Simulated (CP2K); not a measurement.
## Inner-shell spectrum of 3-carboxypyridine

Wanted: line positions and strengths at the C K edge of 3-carboxypyridine.

Main program and level: CP2K 2026.2; linear-response TDDFT with core-valence separation, all-electron GAPW.

Report form: the programs' logs are mostly left out.

### 1. The starting structure

Bond lengths: O1–C2 1.216 Å, C2–O3 1.345 Å, C2–C4 1.474 Å, C4–C5 1.396 Å, C5–C6 1.394 Å, C6–C7 1.387 Å, C7–N8 1.351 Å, C4–C9 1.388 Å, N8–C9 1.357 Å, O3–H10 0.981 Å, C5–H11 1.087 Å, C6–H12 1.085 Å, C7–H13 1.087 Å, C9–H14 1.087 Å. Angles: O1–C2–O3 121.5°, O1–C2–C4 125.9°, O3–C2–C4 112.7°, C2–O3–H10 104.1°, C2–C4–C5 123.4°, C2–C4–C9 118.6°, C5–C4–C9 118.0°, C4–C5–C6 119.3°, C4–C5–H11 120.9°, C6–C5–H11 119.7°, C5–C6–C7 118.4°, C5–C6–H12 121.0°, C7–C6–H12 120.6°, C6–C7–N8 123.7°.

### 2. Geometry

The start structure is a rough guess, built from the bonding pattern.

File run.inp:

```
&GLOBAL
  PROJECT mol
  RUN_TYPE GEO_OPT
  PRINT_LEVEL LOW
  PREFERRED_DIAG_LIBRARY SCALAPACK
&END GLOBAL
&MOTION
  &GEO_OPT
    OPTIMIZER BFGS
    MAX_ITER 60
    MAX_FORCE 6.0E-4
    MAX_DR 6.0E-3
    RMS_DR 3.0E-3
  &END GEO_OPT
&END MOTION
&FORCE_EVAL
  &DFT
    BASIS_SET_FILE_NAME BASIS_MOLOPT_UZH
    POTENTIAL_FILE_NAME POTENTIAL_UZH
    CHARGE 0
    &MGRID
      CUTOFF 320
      REL_CUTOFF 40
    &END MGRID
    &SCF
      EPS_SCF 1.0E-6
      MAX_SCF 60
    &END SCF
    &XC
      &XC_FUNCTIONAL PBE
      &END XC_FUNCTIONAL
    &END XC
  &END DFT
  &SUBSYS
    &CELL
      ABC 14 14 14
      PERIODIC XYZ
    &END CELL
    &TOPOLOGY
      &CENTER_COORDINATES
      &END CENTER_COORDINATES
    &END TOPOLOGY
    &COORD
      O     2.675500   -1.080600   -0.365500
      C     1.954900   -0.137700   -0.098300
      O     2.462600    1.071600    0.198500
      C     0.481900   -0.161400   -0.057200
      C    -0.295500    0.955200    0.256800
      C    -1.684200    0.837800    0.270900
      C    -2.245000   -0.394100   -0.030100
      N    -1.521400   -1.493000   -0.337800
      C    -0.171800   -1.352100   -0.344600
      H     3.433200    0.945500    0.134800
      H     0.167100    1.910500    0.489300
      H    -2.314300    1.687300    0.511000
      H    -3.322600   -0.534000   -0.031800
      H     0.379600   -2.255100   -0.596000
    &END COORD
    &KIND O
      BASIS_SET TZV2P-MOLOPT-PBE-GTH-q6
      POTENTIAL GTH-PBE-q6
    &END KIND
    &KIND C
      BASIS_SET TZV2P-MOLOPT-PBE-GTH-q4
      POTENTIAL GTH-PBE-q4
    &END KIND
    &KIND N
      BASIS_SET TZV2P-MOLOPT-PBE-GTH-q5
      POTENTIAL GTH-PBE-q5
    &END KIND
    &KIND H
      BASIS_SET TZV2P-MOLOPT-PBE-GTH-q1
      POTENTIAL GTH-PBE-q1
    &END KIND
  &END SUBSYS
&END FORCE_EVAL
```

The run is started by

```console
$ OMP_NUM_THREADS=2 cp2k.psmp -i run.inp -o run.out
```

Elapsed: 9 min, on 2 threads of Arm Neoverse V1, shared host; peak memory 1.6 GiB.

The optimisation converged. Bond lengths (Å): O1–C2 1.223, C2–O3 1.374, C2–C4 1.486, C4–C5 1.402, C4–C9 1.405, C5–C6 1.393, C6–C7 1.398, C7–N8 1.347, N8–C9 1.340, O–H 0.979, C–H 1.088 to 1.093.

### 3. C K edge, PBEh(45%), aug-cc-pVDZ

One atom of each bonding pattern is excited: C2 (bonded to C and 2 O), C4 (bonded to 3 C), C5 (bonded to 2 C and H), C6 (bonded to 2 C and H), C7 (bonded to C, N and H) and C9 (bonded to C, N and H).

File run.inp:

```
&GLOBAL
  PROJECT mol
  RUN_TYPE ENERGY
  PRINT_LEVEL LOW
  PREFERRED_DIAG_LIBRARY SCALAPACK
&END GLOBAL
&FORCE_EVAL
  &DFT
    BASIS_SET_FILE_NAME EMSL_BASIS_SETS
    POTENTIAL_FILE_NAME POTENTIAL
    AUTO_BASIS RI_XAS MEDIUM
    CHARGE 0
    &MGRID
      CUTOFF 300
      REL_CUTOFF 50
      NGRIDS 5
    &END MGRID
    &QS
      METHOD GAPW
    &END QS
    &POISSON
      PERIODIC NONE
      PSOLVER WAVELET
    &END POISSON
    &SCF
      SCF_GUESS ATOMIC
      EPS_SCF 1.0E-07
      MAX_SCF 60
    &END SCF
    &XC
      &XC_FUNCTIONAL
        &HYB_GGA_XC_PBEH
          _BETA 0.45
        &END HYB_GGA_XC_PBEH
      &END XC_FUNCTIONAL
      &HF
        FRACTION 0.45
        &MEMORY
          MAX_MEMORY 4800
        &END MEMORY
      &END HF
    &END XC
    &XAS_TDP
      &DONOR_STATES
        DEFINE_EXCITED BY_INDEX
        ATOM_LIST 2 4 5 6 7 9
        STATE_TYPES 1s 1s 1s 1s 1s 1s
        N_SEARCH 9
        LOCALIZE
      &END DONOR_STATES
      TAMM_DANCOFF T
      N_EXCITED 30
      GRID C 150 200
      &KERNEL
        RI_REGION 3
        &XC_FUNCTIONAL
          &HYB_GGA_XC_PBEH
            _BETA 0.45
          &END HYB_GGA_XC_PBEH
        &END XC_FUNCTIONAL
        &EXACT_EXCHANGE
          FRACTION 0.45
        &END EXACT_EXCHANGE
      &END KERNEL
    &END XAS_TDP
    &LOCALIZE
    &END LOCALIZE
  &END DFT
  &SUBSYS
    &CELL
      ABC 15 15 15
      PERIODIC NONE
    &END CELL
    &TOPOLOGY
      &CENTER_COORDINATES
      &END CENTER_COORDINATES
    &END TOPOLOGY
    &COORD
      O     2.656375   -1.128253   -0.402912
      C     1.954663   -0.170047   -0.112588
      O     2.485435    1.056243    0.208555
      C     0.470047   -0.172848   -0.060398
      C    -0.282518    0.968007    0.250064
      C    -1.671048    0.861898    0.268907
      C    -2.251893   -0.376186   -0.020316
      N    -1.546879   -1.483828   -0.319210
      C    -0.211638   -1.369706   -0.336193
      H     3.455717    0.941736    0.142905
      H     0.215588    1.910241    0.469824
      H    -2.297098    1.721614    0.503978
      H    -3.338431   -0.492325   -0.013594
      H     0.361678   -2.266546   -0.579022
    &END COORD
    &KIND O
      BASIS_SET aug-cc-pVDZ
      POTENTIAL ALL
    &END KIND
    &KIND C
      BASIS_SET aug-cc-pVDZ
      POTENTIAL ALL
    &END KIND
    &KIND N
      BASIS_SET aug-cc-pVDZ
      POTENTIAL ALL
    &END KIND
    &KIND H
      BASIS_SET aug-cc-pVDZ
      POTENTIAL ALL
    &END KIND
  &END SUBSYS
&END FORCE_EVAL
```

The job ended after 3.3 min (2 threads; peak memory 3.7 GiB; 6 min of CPU time).

252 basis functions. The leading line of an atom is its first one with 35 % of the strongest within 2.5 eV of its lowest line over the strength cut. The first lines with a strength over 0.0015, states within 0.01 eV together:

| atom | energy (eV) | states | strength, one atom |
| --- | --- | --- | --- |
| C2 (bonded to C and 2 O) | 283.37 | 1 | 0.0677 |
|  | 287.56 | 1 | 0.0017 |
|  | 288.13 | 1 | 0.0128 |
|  | 288.22 | 1 | 0.0034 |
|  | 289.85 | 1 | 0.0045 |
|  | 290.24 | 1 | 0.0079 |
|  | 290.31 | 1 | 0.0058 |
| C4 (bonded to 3 C) | 281.37 | 1 | 0.0338 |
|  | 284.92 | 1 | 0.0195 |
|  | 285.35 | 1 | 0.0028 |
|  | 286.78 | 1 | 0.0035 |
|  | 287.64 | 1 | 0.0041 |
|  | 287.81 | 2 | 0.0104 |
|  | 288.28 | 1 | 0.0070 |
| C5 (bonded to 2 C and H) | 280.87 | 1 | 0.0554 |
|  | 285.13 | 1 | 0.0097 |
|  | 286.26 | 2 | 0.0057 |
|  | 286.68 | 1 | 0.0015 |
|  | 287.02 | 1 | 0.0022 |
|  | 287.73 | 1 | 0.0063 |
|  | 287.91 | 1 | 0.0020 |
| C6 (bonded to 2 C and H) | 281.46 | 1 | 0.0503 |
|  | 284.52 | 1 | 0.0122 |
|  | 285.69 | 1 | 0.0017 |
|  | 285.75 | 1 | 0.0075 |
|  | 285.87 | 1 | 0.0018 |
|  | 286.23 | 2 | 0.0020 |
|  | 287.29 | 1 | 0.0058 |
| C7 (bonded to C, N and H) | 281.38 | 1 | 0.0555 |
|  | 285.52 | 1 | 0.0120 |
|  | 286.52 | 1 | 0.0033 |
|  | 286.53 | 1 | 0.0076 |
|  | 287.13 | 1 | 0.0019 |
|  | 287.48 | 1 | 0.0019 |
|  | 288.21 | 1 | 0.0022 |
| C9 (bonded to C, N and H) | 281.36 | 1 | 0.0582 |
|  | 285.93 | 1 | 0.0067 |
|  | 286.57 | 1 | 0.0069 |
|  | 287.14 | 1 | 0.0026 |
|  | 287.17 | 1 | 0.0017 |
|  | 288.36 | 1 | 0.0027 |
|  | 288.42 | 1 | 0.0082 |

On this uncorrected scale the thresholds (GW2X ionisation energy less its shift, from the run below) lie at C2 290.3, C4 287.1, C5 287.2, C6 286.8, C7 287.6 and C9 287.5 eV; lines above them are discretised continuum.

Broadened with Gaussians of full width 0.5 eV, alike atoms added (oscillator strength per eV; rows of zeros left out):

```
E (eV)    sum     C2     C4     C5
280.25  0.001  0.000  0.000  0.001
280.50  0.023  0.000  0.000  0.023
280.75  0.092  0.000  0.001  0.088
281.00  0.158  0.000  0.015  0.087
281.25  0.315  0.000  0.054  0.022
281.50  0.322  0.000  0.052  0.001
281.75  0.094  0.000  0.013  0.000
282.00  0.007  0.000  0.001  0.000
282.75  0.002  0.002  0.000  0.000
283.00  0.029  0.028  0.000  0.001
283.25  0.110  0.108  0.000  0.002
283.50  0.108  0.105  0.000  0.002
283.75  0.028  0.026  0.000  0.000
284.00  0.004  0.002  0.000  0.000
284.25  0.011  0.000  0.000  0.000
284.50  0.028  0.000  0.005  0.000
284.75  0.043  0.000  0.027  0.004
285.00  0.053  0.000  0.035  0.015
285.25  0.043  0.000  0.016  0.016
285.50  0.043  0.000  0.005  0.004
285.75  0.044  0.000  0.002  0.001
286.00  0.036  0.000  0.003  0.005
286.25  0.037  0.000  0.003  0.011
286.50  0.050  0.000  0.006  0.008
286.75  0.042  0.000  0.009  0.006
287.00  0.035  0.000  0.006  0.006
287.25  0.040  0.001  0.004  0.004
287.50  0.046  0.003  0.014  0.009
287.75  0.064  0.008  0.029  0.019
288.00  0.082  0.024  0.026  0.016
288.25  0.096  0.027  0.024  0.007
288.50  0.071  0.008  0.017  0.006
288.75  0.075  0.001  0.020  0.017
289.00  0.114  0.000  0.034  0.032
289.25  0.107  0.001  0.035  0.025
289.50  0.088  0.005  0.024  0.012
289.75  0.102  0.011  0.018  0.007
```

### 4. GW2X correction, C K edge

Changed: GW2X switched on. The orbitals of the earlier run with this functional and basis are copied in, so most of the SCF is skipped.

Edit run.inp of step 3 so:

```diff
@@ -25,3 +25,3 @@
     &SCF
-      SCF_GUESS ATOMIC
+      SCF_GUESS RESTART
       EPS_SCF 1.0E-07
@@ -64,2 +64,4 @@
       &END KERNEL
+      &GW2X
+      &END GW2X
     &END XAS_TDP
```

Run time: 81 s. Hardware: 2 threads; peak memory 4 GiB; 2.5 min of CPU time.

The closing ENERGY line (-434.350 Ha) differs from the SCF total energy (-436.450 Ha); it is printed after the GW2X step and isn't used here.

Against PBEh(45%) in aug-cc-pVDZ, the leading lines move by +6.59 eV (C2, to 289.96), +5.54 eV (C4, to 286.91), +5.91 eV (C5, to 286.78), +5.86 eV (C6, to 287.32), +5.78 eV (C7, to 287.16) and +5.87 eV (C9, to 287.23).

| atom | GW2X shift (eV) | core ionisation energy (eV) | leading line (eV) | term value (eV) |
| --- | --- | --- | --- | --- |
| C2 | 6.59 | 296.86 | 289.96 | 6.90 |
| C4 | 5.55 | 292.60 | 286.91 | 5.69 |
| C5 | 5.90 | 293.11 | 286.78 | 6.33 |
| C6 | 5.86 | 292.62 | 287.32 | 5.30 |
| C7 | 5.78 | 293.36 | 287.16 | 6.20 |
| C9 | 5.86 | 293.41 | 287.23 | 6.18 |

### 5. Another basis, C K edge

Changed: basis from aug-cc-pVDZ to pc-1.

Edit run.inp of step 3 so:

```diff
@@ -94,3 +94,3 @@
     &KIND O
-      BASIS_SET aug-cc-pVDZ
+      BASIS_SET pc-1
       POTENTIAL ALL
@@ -98,3 +98,3 @@
     &KIND C
-      BASIS_SET aug-cc-pVDZ
+      BASIS_SET pc-1
       POTENTIAL ALL
@@ -102,3 +102,3 @@
     &KIND N
-      BASIS_SET aug-cc-pVDZ
+      BASIS_SET pc-1
       POTENTIAL ALL
@@ -106,3 +106,3 @@
     &KIND H
-      BASIS_SET aug-cc-pVDZ
+      BASIS_SET pc-1
       POTENTIAL ALL
```

Run time: 90 s. Hardware: 2 threads; peak memory 1.9 GiB; 2.5 min of CPU time.

Against PBEh(45%) in aug-cc-pVDZ, the leading lines move by -0.23 eV (C2, to 283.14), -0.35 eV (C4, to 281.02), -0.29 eV (C5, to 280.58), -0.34 eV (C6, to 281.12), -0.34 eV (C7, to 281.04) and -0.32 eV (C9, to 281.04); the strength of C2's goes from 0.0677 to 0.0735.

```
                     atom  energy (eV)  states  strength, one atom
 C2 (bonded to C and 2 O)       283.14       1              0.0735
                                287.34       1              0.0022
                                287.85       1              0.0141
                                288.90       1              0.0090
       C4 (bonded to 3 C)       281.02       1              0.0367
                                284.76       1              0.0201
                                286.17       1              0.0119
                                287.82       1              0.0078
 C5 (bonded to 2 C and H)       280.58       1              0.0587
                                285.58       1              0.0198
                                287.75       1              0.0040
                                288.62       1              0.0097
 C6 (bonded to 2 C and H)       281.12       1              0.0531
                                284.87       1              0.0215
                                285.67       1              0.0064
                                287.91       1              0.0017
C7 (bonded to C, N and H)       281.04       1              0.0591
                                285.96       1              0.0235
                                286.34       1              0.0076
                                287.74       1              0.0033
C9 (bonded to C, N and H)       281.04       1              0.0620
                                286.61       1              0.0233
                                287.77       1              0.0059
                                288.58       1              0.0107
```

### 6. The C K edge level by level

```csv
level,exact exchange (%),C2 (eV),C4 (eV),C5 (eV),C6 (eV),C7 (eV),C9 (eV)
PBEh(45%),45,283.37,281.37,280.87,281.46,281.38,281.36
PBEh(45%) + GW2X,45,289.96,286.91,286.78,287.32,287.16,287.23
```

Leading lines.

### 7. What came out

| Item | Value |
| --- | --- |
| C 1s ionisation energy, PBEh(45%) + GW2X | C2 296.86, C4 292.60, C5 293.11, C6 292.62, C7 293.36 and C9 293.41 eV |
| C K edge, leading lines, PBEh(45%) + GW2X | C2 289.96 eV, C4 286.91 eV, C5 286.78 eV, C6 287.32 eV, C7 287.16 eV and C9 287.23 eV |

At PBEh(45%) + GW2X the leading lines run from C5 (bonded to 2 C and H) to C2 (bonded to C and 2 O) over 3.18 eV. Not shown: BHandHLYP at the C K edge, which gave a spurious low root or one that runs against the share of exact exchange. Lines are vertical, at one geometry, with no vibrational structure. GW2X ionisation energies and lines can be off by 1 to 2 eV either way, and a good line position may hide errors that cancel. These values hold no scalar relativity, about 0.1 eV for C 1s. Rydberg lines, and the discretised continuum above threshold, depend on the basis and the box.

[Logs are printed without paths, hosts, clocks, repeated set-up lines and the standing remarks that a program may print on its own settings, such as how far it seeks lower states.]

[Hosts, paths, dates, database ids (printed as entryN), source tags and the programs' standing remarks are cut or masked in the printed files.]
